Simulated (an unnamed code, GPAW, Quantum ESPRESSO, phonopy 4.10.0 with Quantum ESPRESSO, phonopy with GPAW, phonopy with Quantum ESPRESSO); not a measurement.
**RbCaH3 (Pm-3m): what a setting does to phonons from forces**

Wanted: convergence of finite-displacement phonons of RbCaH3 (Pm-3m).

Calculated with Quantum ESPRESSO 7.5; DFT LDA, plane waves, GBRV ultrasoft pseudopotentials (first level).

The structure was built from a prototype and need not be the compound's stable phase.

## Step 1: Starting point

It takes space group Pm-3m (No. 221, cubic). The conventional cell has a = 4.606 Å, b = 4.606 Å, c = 4.606 Å, α = 90.00°, β = 90.00°, γ = 90.00°. Nearest to Rb lie 12 H at 3.26 Å. Nearest to Ca lie 6 H at 2.30 Å. H has 2 Ca at 2.30 Å and 4 Rb at 3.26 Å and 8 H at 3.26 Å nearest. Farther neighbours are not listed.

Structure file:

```cif
data_structure
_symmetry_space_group_name_H-M 'P 1'
_symmetry_Int_Tables_number 1
_cell_length_a 4.6060
_cell_length_b 4.6060
_cell_length_c 4.6060
_cell_angle_alpha 90.000
_cell_angle_beta 90.000
_cell_angle_gamma 90.000
_cell_volume 97.72
loop_
_atom_site_label
_atom_site_type_symbol
_atom_site_fract_x
_atom_site_fract_y
_atom_site_fract_z
_atom_site_occupancy
Rb1 Rb 0.00000 0.00000 0.00000 1
Ca2 Ca 0.50000 0.50000 0.50000 1
H3 H 0.50000 0.50000 0.00000 1
H4 H 0.50000 0.00000 0.50000 1
H5 H 0.00000 0.50000 0.50000 1
```

## Step 2: A first look

A cheap run with smearing and empty bands tells whether the crystal has a gap, which sets the smearing width and the k meshes later on.

This step: DFT LDA, scalar-relativistic, plane waves, PAW; PAW set soft_1 (unnamed code).

input.yaml reads:

```yaml
crystal:
  lattice:
    - [4.606, 0.0, 0.0]
    - [0.0, 4.606, 0.0]
    - [0.0, 0.0, 4.606]
  atoms:
    - { symbol: Rb, position: [0.0, 0.0, 0.0] }
    - { symbol: Ca, position: [0.5, 0.5, 0.5] }
    - { symbol: H, position: [0.5, 0.5, 0.0] }
    - { symbol: H, position: [0.5, 0.0, 0.5] }
    - { symbol: H, position: [0.0, 0.5, 0.5] }
kpoints:
  mp_grid: { grid: [4, 4, 4] }
hamiltonian:
  xc: lda
  pseudopotentials: { kind: paw, paw: { folder: soft_1 }, xc_functional: pbe }
scf:
  occupations: { method: gaussian, width: 0.1 }
output:
  forces: true
  stress: true
  eigenvalues: true
```

Started as:

```bash
$ dft run input.yaml --threads 2 --pin off --max-ram 5120MiB --backend cpu --events-out ev --progress --plain --runs-dir out
```

Numbers of over 12 decimals in the logs are rounded to 6 here.

What it wrote:

```text
Engine: dft, aarch64-unknown-linux-gnu
Pseudopotentials: kind: paw
Pseudopotential: Rb, paw, valence charge 9, recommended cutoff 420 eV (normal), soft_1/Rb.paw
Pseudopotential: Ca, paw, valence charge 10, recommended cutoff 420 eV (normal), soft_1/Ca.paw
Pseudopotential: H, paw, valence charge 1, recommended cutoff 420 eV (normal), soft_1/H.paw
Functional definition: SPW92
  exchange = slater_x
  correlation = pw_c
Crystal: 5 atoms, lattice volume = 97.717 Å³
Basis set: ecut = 420 eV, 1935 PW (Γ)
Bands: 16, of which v1, the nominal top of the filled ones, is band 11 counted from 1 (10 counted from 0)
Symmetry: 48 space group operations
Space group: Pm-3m (ITA 221), of the structure as read, at distance tolerance 4.6e-5 Å
k-points: 10 of 64
Non-local potential: Rb, projectors of the file, l = 0: 3, l = 1: 2, l = 2: 2
Non-local potential: Ca, projectors of the file, l = 0: 3, l = 1: 2, l = 2: 2
[...]
Σ components = -4992.241049   (vs F -4992.241049, Δ=0.00e0)
--- Forces (eV/Å), atoms counted from 1 ---
  atom   1  Rb    -0.00000000     0.00000000    -0.00000000
  atom   2  Ca    -0.00000000    -0.00000000    -0.00000000
  atom   3  H      0.00000000    -0.00000000     0.00000000
  atom   4  H     -0.00000000    -0.00000000    -0.00000000
  atom   5  H      0.00000000    -0.00000000     0.00000000
  max |Σ_I F_I| component: 5.32e-30 eV/Å
--- Stress (GPa, compression-positive) ---
       -3.103683       0.000000       0.000000
       -0.000000      -3.103683       0.000000
        0.000000       0.000000      -3.103683
  P = ⅓ Tr σ = -3.1037 GPa (-31.037 kbar)
--- Band table (eV; the first three rows and the last of 10) ---
  k-point 0: bands = [... 7 lower, -7.7711, -1.1372, 1.2784, 1.2784, 7.4044, 7.4044, 7.4044, 8.6285]
  k-point 1: bands = [... 7 lower, -7.7654, -0.6714, 1.2590, 1.3888, 7.1387, 7.1387, 7.3607, 7.5336]
  k-point 2: bands = [... 7 lower, -7.7596, 0.0941, 0.8821, 1.5102, 6.9271, 6.9271, 7.2749, 7.4812]
  k-point 9: bands = [... 7 lower, -7.8819, 1.4032, 1.4032, 1.4032, 5.7595, 5.7595, 5.7595, 6.8762]
[key lines of the parts left out:]
SCF converged after 7 iterations
Free energy (F): -4992.241049 eV
Fermi energy:    3.048758 eV
```

It took 0.71 s on 2 threads of Arm Neoverse V1, shared host; peak memory 0.28 GiB.

Numbers from this step:

- pressure: -3.104 GPa
- gap on the k-mesh: 2.960 eV
- volume per atom: 19.54 Å³

A gap of 3.0 eV opens on this mesh, so the crystal is taken as an insulator; the start stands at -3.1 GPa.

## Step 3: The level's own cell, Quantum ESPRESSO LDA

A level has its own equilibrium cell, which is sought here; levels that aren't relaxed below take the first one's cell. Plane waves with GBRV ultrasoft potentials: the basis doesn't move with the atoms and converges with the cutoff.

This step: DFT LDA, plane waves, GBRV ultrasoft pseudopotentials (Quantum ESPRESSO 7.5).

relax.py reads:

```python
import os
import numpy as np
from ase.io import read, write
from ase.calculators.espresso import Espresso, EspressoProfile
from ase.constraints import FixSymmetry
from ase.optimize import BFGS
from ase.filters import FrechetCellFilter

def calculator(label):
    return Espresso(profile=EspressoProfile(command='mpirun -n 2 pw.x -nk 2', pseudo_dir=os.path.abspath('pseudo')), directory=label,
                    pseudopotentials={'Rb': 'Rb.upf', 'Ca': 'Ca.upf', 'H': 'H.upf'}, kpts=(4, 4, 4),
                    input_data=dict(ecutwfc=54.0, ecutrho=324.0, occupations='smearing', smearing='gaussian', degauss=0.002, conv_thr=1e-10,
                                    mixing_beta=0.7, electron_maxstep=200, tprnfor=True, tstress=True))

atoms = read('POSCAR')
atoms.set_constraint(FixSymmetry(atoms, symprec=1e-3))
atoms.calc = calculator('relax')
opt = BFGS(FrechetCellFilter(atoms), trajectory='relax.traj')
if not opt.run(fmax=0.002, steps=80):
    raise RuntimeError('relaxation not converged')
print('cell', atoms.cell.cellpar().round(4), 'volume per atom', round(atoms.get_volume() / len(atoms), 4))
```

POSCAR reads:

```
Rb Ca H 
 1.0000000000000000
     4.6059999999999999    0.0000000000000000    0.0000000000000000
     0.0000000000000000    4.6059999999999999    0.0000000000000000
     0.0000000000000000    0.0000000000000000    4.6059999999999999
 Rb  Ca  H  
   1   1   3
Direct
  0.0000000000000000  0.0000000000000000  0.0000000000000000
  0.5000000000000000  0.5000000000000000  0.5000000000000000
  0.5000000000000000  0.5000000000000000  0.0000000000000000
  0.5000000000000000  0.0000000000000000  0.5000000000000000
  0.0000000000000000  0.5000000000000000  0.5000000000000000
```

Started as:

```bash
$ python relax.py
```

What it wrote:

```text
[clock times left out]
Step          Energy          fmax
BFGS:    0    -1792.740314        0.380090
BFGS:    1    -1792.746438        0.372271
BFGS:    2    -1792.875408        0.048430
BFGS:    3    -1792.877181        0.006201
BFGS:    4    -1792.877213        0.000109
cell [ 4.3972  4.3972  4.3972 90.     90.     90.    ] volume per atom 17.0044
```

The steps of the relaxation:

| step | energy less that of the first step (eV) | volume (Å³) |
| --- | --- | --- |
| 1 | 0.0000 | 97.72 |
| 2 | -0.0061 | 97.40 |
| 3 | -0.1351 | 86.39 |
| 4 | -0.1369 | 84.85 |
| 5 | -0.1369 | 85.02 |

| conventional cell, symmetrised | before | after | change |
| --- | --- | --- | --- |
| a (Å) | 4.606 | 4.397 | -4.5 % |
| b (Å) | 4.606 | 4.397 | -4.5 % |
| c (Å) | 4.606 | 4.397 | -4.5 % |
| volume (Å³/atom) | 19.54 | 17.00 | -13.0 % |

Final coordinates:

```cif
data_structure
_symmetry_space_group_name_H-M 'P 1'
_symmetry_Int_Tables_number 1
_cell_length_a 4.3972
_cell_length_b 4.3972
_cell_length_c 4.3972
_cell_angle_alpha 90.000
_cell_angle_beta 90.000
_cell_angle_gamma 90.000
_cell_volume 85.02
loop_
_atom_site_label
_atom_site_type_symbol
_atom_site_fract_x
_atom_site_fract_y
_atom_site_fract_z
_atom_site_occupancy
Rb1 Rb 0.00000 0.00000 0.00000 1
Ca2 Ca 0.50000 0.50000 0.50000 1
H3 H 0.50000 0.50000 0.00000 1
H4 H 0.50000 0.00000 0.50000 1
H5 H 0.00000 0.50000 0.50000 1
```

Numbers from this step:

| Property | Result |
| --- | --- |
| volume per atom | 17.00 Å³ |

The cutoff is raised for this step, since the stress converges more slowly than the forces and a low one would shrink the cell.

## Step 4: Displaced cells, Quantum ESPRESSO LDA (own cell)

At the zone centre all cells move alike, so single atoms of the unit cell are moved, by 0.02 Å along the few directions that symmetry leaves unlike. A plane-wave run of another program serves as the yardstick of the series.

forces.py reads:

```python
import os
import numpy as np
from ase.io import read, write
from ase.calculators.espresso import Espresso, EspressoProfile
from glob import glob

def calculator(label):
    return Espresso(profile=EspressoProfile(command='mpirun -n 2 pw.x -nk 2', pseudo_dir=os.path.abspath('pseudo')), directory=label,
                    pseudopotentials={'Rb': 'Rb.upf', 'Ca': 'Ca.upf', 'H': 'H.upf'}, kpts=(4, 4, 4),
                    input_data=dict(ecutwfc=40.0, ecutrho=240.0, occupations='smearing', smearing='gaussian', degauss=0.002, conv_thr=1e-10,
                                    mixing_beta=0.7, electron_maxstep=200, tprnfor=True, tstress=False))

forces = []
for name in sorted(glob('POSCAR-*')):
    atoms = read(name, format='vasp')
    atoms.calc = calculator(name.replace('POSCAR', 'disp'))
    forces.append(atoms.get_forces())
    print(name, 'energy', round(atoms.get_potential_energy(), 6), 'eV  largest force', round(float(abs(forces[-1]).max()), 5), 'eV/A', flush=True)
np.save('forces.npy', np.array(forces))
```

POSCAR reads:

```
Rb Ca H 
 1.0000000000000000
     4.3972127999999984    0.0000000000000000    0.0000000000000000
     0.0000000000000000    4.3972127999999984    0.0000000000000000
     0.0000000000000000    0.0000000000000000    4.3972127999999984
 Rb  Ca  H  
   1   1   3
Direct
  0.0000000000000000  0.0000000000000000  0.0000000000000000
  0.5000000000000000  0.5000000000000000  0.5000000000000000
  0.5000000000000000  0.5000000000000000  0.0000000000000000
  0.5000000000000000  0.0000000000000000  0.5000000000000000
  0.0000000000000000  0.5000000000000000  0.5000000000000000
```

displace.py reads:

```python
import phonopy
from phonopy.interface.calculator import read_crystal_structure, write_supercells_with_displacements

cell, info = read_crystal_structure('POSCAR', interface_mode='vasp')
ph = phonopy.Phonopy(cell, supercell_matrix=[1, 1, 1], primitive_matrix='P')
ph.generate_displacements(distance=0.02)
write_supercells_with_displacements('vasp', ph.supercell, ph.supercells_with_displacements)
ph.save('phonopy_disp.yaml')
print(len(ph.supercells_with_displacements), 'displaced supercells of', len(ph.supercell), 'atoms')
```

Started as:

```bash
$ python displace.py
$ python forces.py
```

What it wrote:

```text
POSCAR-001 energy -1792.875287 eV  largest force 0.02492 eV/A
POSCAR-002 energy -1792.874244 eV  largest force 0.12584 eV/A
POSCAR-003 energy -1792.87493 eV  largest force 0.07498 eV/A
```

The largest force components lie between 0.025 and 0.13 eV/Å. The forces are taken at 40 Ry, well under the cutoff of the relaxation, so they carry a larger basis error.

## Step 5: Force constants by phonopy, Quantum ESPRESSO LDA (own cell)

Forces over shifts give the constants, symmetry fills in the rest, and the drift of the forces is removed so that the acoustic modes vanish at Γ.

phonons.py reads:

```python
import numpy as np
import phonopy

ph = phonopy.load('phonopy_disp.yaml', produce_fc=False, is_nac=False)
f = np.load('forces.npy')
ph.forces = f - f.mean(axis=1, keepdims=True)
ph.produce_force_constants()
ph.symmetrize_force_constants()
ph.run_qpoints([[0, 0, 0]])
print('THz', np.round(ph.qpoints.frequencies[0], 3))
ph.set_irreps([0, 0, 0], degeneracy_tolerance=0.05)
ph.show_irreps()
```

Started as:

```bash
$ python phonons.py
```

What it wrote:

```text
THz [-0.    -0.     0.     3.245  3.245  3.245 10.383 10.383 10.383 12.097
 12.097 12.097 36.262 36.262 36.262]

-------------------------------
  Irreducible representations
-------------------------------
q-point: [0. 0. 0.]
Point group: m-3m
Point group at q-point: m-3m

Original rotation matrices:

     1         2         3         4         5         6
 --------  --------  --------  --------  --------  --------
  1  0  0  -1  0  0   0 -1  0   0  1  0  -1  0  0   1  0  0
  0  1  0   0 -1  0   1  0  0  -1  0  0   0 -1  0   0  1  0
  0  0  1   0  0 -1   0  0  1   0  0 -1   0  0  1   0  0 -1

     7         8         9        10        11        12
 --------  --------  --------  --------  --------  --------
  0  1  0   0 -1  0   1  0  0  -1  0  0   0 -1  0   0  1  0
 -1  0  0   1  0  0   0 -1  0   0  1  0  -1  0  0   1  0  0
  0  0  1   0  0 -1   0  0 -1   0  0  1   0  0 -1   0  0  1

    13        14        15        16        17        18
 --------  --------  --------  --------  --------  --------
 -1  0  0   1  0  0   0  1  0   0 -1  0   0  0  1   0  0 -1
  0  1  0   0 -1  0   1  0  0  -1  0  0   1  0  0  -1  0  0
  0  0 -1   0  0  1   0  0 -1   0  0  1   0  1  0   0 -1  0

    19        20        21        22        23        24
 --------  --------  --------  --------  --------  --------
  0  0  1   0  0 -1   0  0  1   0  0 -1   0  0  1   0  0 -1
  0 -1  0   0  1  0  -1  0  0   1  0  0   0  1  0   0 -1  0
  1  0  0  -1  0  0   0 -1  0   0  1  0  -1  0  0   1  0  0

    25        26        27        28        29        30
 --------  --------  --------  --------  --------  --------
  0  0 -1   0  0  1   0  0 -1   0  0  1   0  0 -1   0  0  1
  1  0  0  -1  0  0   0 -1  0   0  1  0  -1  0  0   1  0  0
  0 -1  0   0  1  0  -1  0  0   1  0  0   0  1  0   0 -1  0

    31        32        33        34        35        36
 --------  --------  --------  --------  --------  --------
  0  0 -1   0  0  1   0  1  0   0 -1  0   1  0  0  -1  0  0
[...]
37        38        39        40        41        42
 --------  --------  --------  --------  --------  --------
[...]
43        44        45        46        47        48
 --------  --------  --------  --------  --------  --------
[...]
Transformation matrix:

 1.000  0.000  0.000
 0.000  1.000  0.000
 0.000  0.000  1.000

Rotation matrices after transformation matrix:

     E         i        C4        S4       C4^2       sgh
 --------  --------  --------  --------  --------  --------
[...]
C4        S4       C4^2       sgh       C2        sgd
 --------  --------  --------  --------  --------  --------
[...]
C4^2       sgh       C2        sgd       C3        S6
 --------  --------  --------  --------  --------  --------
[...]
C2        sgd       C3        S6        C4        S4
 --------  --------  --------  --------  --------  --------
[...]
C3        S6        C2        sgd       C3        S6
 --------  --------  --------  --------  --------  --------
[...]
C4        S4        C3        S6        C4        S4
 --------  --------  --------  --------  --------  --------
[...]
0  1  0   0 -1  0   0  0  1   0  0 -1   0  0  1   0  0 -1
  1  0  0  -1  0  0   1  0  0  -1  0  0   0 -1  0   0  1  0

    C3        S6        C2        sgd       C3        S6
 --------  --------  --------  --------  --------  --------
  0 -1  0   0  1  0  -1  0  0   1  0  0   0 -1  0   0  1  0
  0  0  1   0  0 -1   0  0  1   0  0 -1   0  0 -1   0  0  1
 -1  0  0   1  0  0   0  1  0   0 -1  0   1  0  0  -1  0  0

    C2        sgd       C3        S6        C4        S4
 --------  --------  --------  --------  --------  --------
 -1  0  0   1  0  0   0  1  0   0 -1  0   1  0  0  -1  0  0
  0  0 -1   0  0  1   0  0 -1   0  0  1   0  0 -1   0  0  1
  0 -1  0   0  1  0  -1  0  0   1  0  0   0  1  0   0 -1  0

Character table:

  1 (  -0.000): T1u
    ( 3,   0.0) ( 3, 180.0) ( 1,   0.0) ( 1, 180.0) ( 1, 180.0) ( 1,   0.0)
    ( 1,   0.0) ( 1, 180.0) ( 1, 180.0) ( 1,   0.0) ( 1, 180.0) ( 1,   0.0)
    ( 1, 180.0) ( 1,   0.0) ( 1, 180.0) ( 1,   0.0) ( 0,   0.0) ( 0,   0.0)
    ( 1, 180.0) ( 1,   0.0) ( 0,   0.0) ( 0,   0.0) ( 1,   0.0) ( 1, 180.0)
    ( 0,   0.0) ( 0,   0.0) ( 1, 180.0) ( 1,   0.0) ( 0,   0.0) ( 0,   0.0)
    ( 1,   0.0) ( 1, 180.0) ( 0,   0.0) ( 0,   0.0) ( 1,   0.0) ( 1, 180.0)
    ( 0,   0.0) ( 0,   0.0) ( 1, 180.0) ( 1,   0.0) ( 0,   0.0) ( 0,   0.0)
    ( 1, 180.0) ( 1,   0.0) ( 0,   0.0) ( 0,   0.0) ( 1,   0.0) ( 1, 180.0)

  4 (   3.245): T1u
    ( 3,   0.0) ( 3, 180.0) ( 1,   0.0) ( 1, 180.0) ( 1, 180.0) ( 1,   0.0)
    ( 1,   0.0) ( 1, 180.0) ( 1, 180.0) ( 1,   0.0) ( 1, 180.0) ( 1,   0.0)
    ( 1, 180.0) ( 1,   0.0) ( 1, 180.0) ( 1,   0.0) ( 0,   0.0) ( 0,   0.0)
    ( 1, 180.0) ( 1,   0.0) ( 0,   0.0) ( 0,   0.0) ( 1,   0.0) ( 1, 180.0)
    ( 0,   0.0) ( 0,   0.0) ( 1, 180.0) ( 1,   0.0) ( 0,   0.0) ( 0,   0.0)
    ( 1,   0.0) ( 1, 180.0) ( 0,   0.0) ( 0,   0.0) ( 1,   0.0) ( 1, 180.0)
    ( 0,   0.0) ( 0,   0.0) ( 1, 180.0) ( 1,   0.0) ( 0,   0.0) ( 0,   0.0)
    ( 1, 180.0) ( 1,   0.0) ( 0,   0.0) ( 0,   0.0) ( 1,   0.0) ( 1, 180.0)

  7 (  10.383): T2u
[...]
10 (  12.097): T1u
[...]
13 (  36.262): T1u
    ( 3,   0.0) ( 3, 180.0) ( 1,   0.0) ( 1, 180.0) ( 1, 180.0) ( 1,   0.0)
    ( 1,   0.0) ( 1, 180.0) ( 1, 180.0) ( 1,   0.0) ( 1, 180.0) ( 1,   0.0)
    ( 1, 180.0) ( 1,   0.0) ( 1, 180.0) ( 1,   0.0) ( 0,   0.0) ( 0,   0.0)
    ( 1, 180.0) ( 1,   0.0) ( 0,   0.0) ( 0,   0.0) ( 1,   0.0) ( 1, 180.0)
    ( 0,   0.0) ( 0,   0.0) ( 1, 180.0) ( 1,   0.0) ( 0,   0.0) ( 0,   0.0)
    ( 1,   0.0) ( 1, 180.0) ( 0,   0.0) ( 0,   0.0) ( 1,   0.0) ( 1, 180.0)
    ( 0,   0.0) ( 0,   0.0) ( 1, 180.0) ( 1,   0.0) ( 0,   0.0) ( 0,   0.0)
    ( 1, 180.0) ( 1,   0.0) ( 0,   0.0) ( 0,   0.0) ( 1,   0.0) ( 1, 180.0)
```

Numbers from this step:

| Property | Result |
| --- | --- |
| highest optical zone-centre mode (no LO-TO term) | 1210 cm⁻¹ |
| lowest optical zone-centre mode | 108.2 cm⁻¹ |

No LO-TO term; unit eigenvectors of the mass-weighted matrix. The modes at Γ (shares of kinetic energy by element, %):

| mode | frequency (cm⁻¹) | symmetry | Rb % | Ca % | H % |
| --- | --- | --- | --- | --- | --- |
| 1 | 0.0 | T1u | 66 | 31 | 2 |
| 2 | 0.0 | T1u | 66 | 31 | 2 |
| 3 | 0.0 | T1u | 66 | 31 | 2 |
| 4 | 108.2 | T1u | 34 | 62 | 5 |
| 5 | 108.2 | T1u | 34 | 62 | 5 |
| 6 | 108.2 | T1u | 34 | 62 | 5 |
| 7 | 346.4 | T2u | 0 | 0 | 100 |
| 8 | 346.4 | T2u | 0 | 0 | 100 |
| 9 | 346.4 | T2u | 0 | 0 | 100 |
| 10 | 403.5 | T1u | 0 | 5 | 95 |
| 11 | 403.5 | T1u | 0 | 5 | 95 |
| 12 | 403.5 | T1u | 0 | 5 | 95 |
| 13 | 1209.5 | T1u | 0 | 2 | 98 |
| 14 | 1209.5 | T1u | 0 | 2 | 98 |
| 15 | 1209.5 | T1u | 0 | 2 | 98 |

Displacements in mode 4 (108.2 cm⁻¹), the largest set to 1:
```
Rb1 -0.10 -0.17 -0.48
Ca2  0.19  0.33  0.95
H3   0.20  0.35  0.89
H4   0.20  0.31  1.00
H5   0.18  0.35  1.00
```

Displacements in mode 13 (1209.5 cm⁻¹), the largest set to 1:
```
Rb1  0.00  0.00  0.00
Ca2 -0.02  0.00  0.00
H3  -0.05  0.00  0.00
H4  -0.05  0.00  0.00
H5   1.00  0.00  0.00
```

The lowest optical mode at Γ lies at 108 cm⁻¹.

## Step 6: Forces on displaced atoms, basis dzp

Each added shell lets the density follow the moving atom better, at a higher cost. Atomic orbitals (dzp) on a grid make a smaller and less complete basis than plane waves.

This step: DFT LDA, scalar-relativistic, numerical atomic orbitals (dzp), GPAW PAW setups (GPAW 26.7.0).

forces.py reads:

```python
import os
import numpy as np
from ase.io import read, write
from gpaw import GPAW, FermiDirac
from glob import glob
from ase.parallel import parprint, world

def calculator(label):
    return GPAW(mode='lcao', basis='dzp', h=0.14, xc='LDA', kpts={'size': (4, 4, 4), 'gamma': True},
                occupations=FermiDirac(0.01), convergence={'density': 1e-7}, maxiter=200, txt=label + '.txt')

forces = []
for name in sorted(glob('POSCAR-*')):
    atoms = read(name, format='vasp')
    atoms.calc = calculator(name.replace('POSCAR', 'disp'))
    forces.append(atoms.get_forces())
    parprint(name, 'energy', round(atoms.get_potential_energy(), 6), 'eV  largest force', round(float(abs(forces[-1]).max()), 5), 'eV/A', flush=True)
if world.rank == 0:
    np.save('forces.npy', np.array(forces))
```

POSCAR is that of step 4.

displace.py is that of step 4.

Started as:

```bash
$ python displace.py
$ mpirun -n 2 gpaw python forces.py
```

What it wrote:

```text
POSCAR-001 energy -15.460653 eV  largest force 0.02259 eV/A
```

The run was cut off at its time limit.

The time allotted to this level ran out, so this level gives no phonons.

## Step 7: Displaced cells, basis sz(dzp)

Atomic orbitals (sz(dzp)) on a grid make a smaller and less complete basis than plane waves.

This step: DFT LDA, scalar-relativistic, numerical atomic orbitals (sz(dzp)), GPAW PAW setups (GPAW 26.7.0).

forces.py: that of step 6 with these lines changed.

```diff
@@ -8,3 +8,3 @@
 def calculator(label):
-    return GPAW(mode='lcao', basis='dzp', h=0.14, xc='LDA', kpts={'size': (4, 4, 4), 'gamma': True},
+    return GPAW(mode='lcao', basis='sz(dzp)', h=0.14, xc='LDA', kpts={'size': (4, 4, 4), 'gamma': True},
                 occupations=FermiDirac(0.01), convergence={'density': 1e-7}, maxiter=200, txt=label + '.txt')
```

POSCAR is that of step 6.

displace.py is that of step 6.

What it wrote:

```text
POSCAR-001 energy -15.190286 eV  largest force 0.0307 eV/A
POSCAR-002 energy -15.189189 eV  largest force 0.13884 eV/A
POSCAR-003 energy -15.189983 eV  largest force 0.0773 eV/A
```

The largest force components lie between 0.031 and 0.14 eV/Å. The forces don't sum to zero: up to 0.0062 eV/Å is left over, a ripple of the grid that the frequencies inherit.

(Part 1 of 2 ends here.)

[Host names and launcher messages were left out of these logs when they were recorded.]

[Logs are printed without paths, hosts, clocks, repeated set-up lines and the standing remarks that a program may print on its own settings, such as how far it seeks lower states.]

[Hosts, paths, dates, database ids (printed as entryN), source tags and the programs' standing remarks are cut or masked in the printed files.]
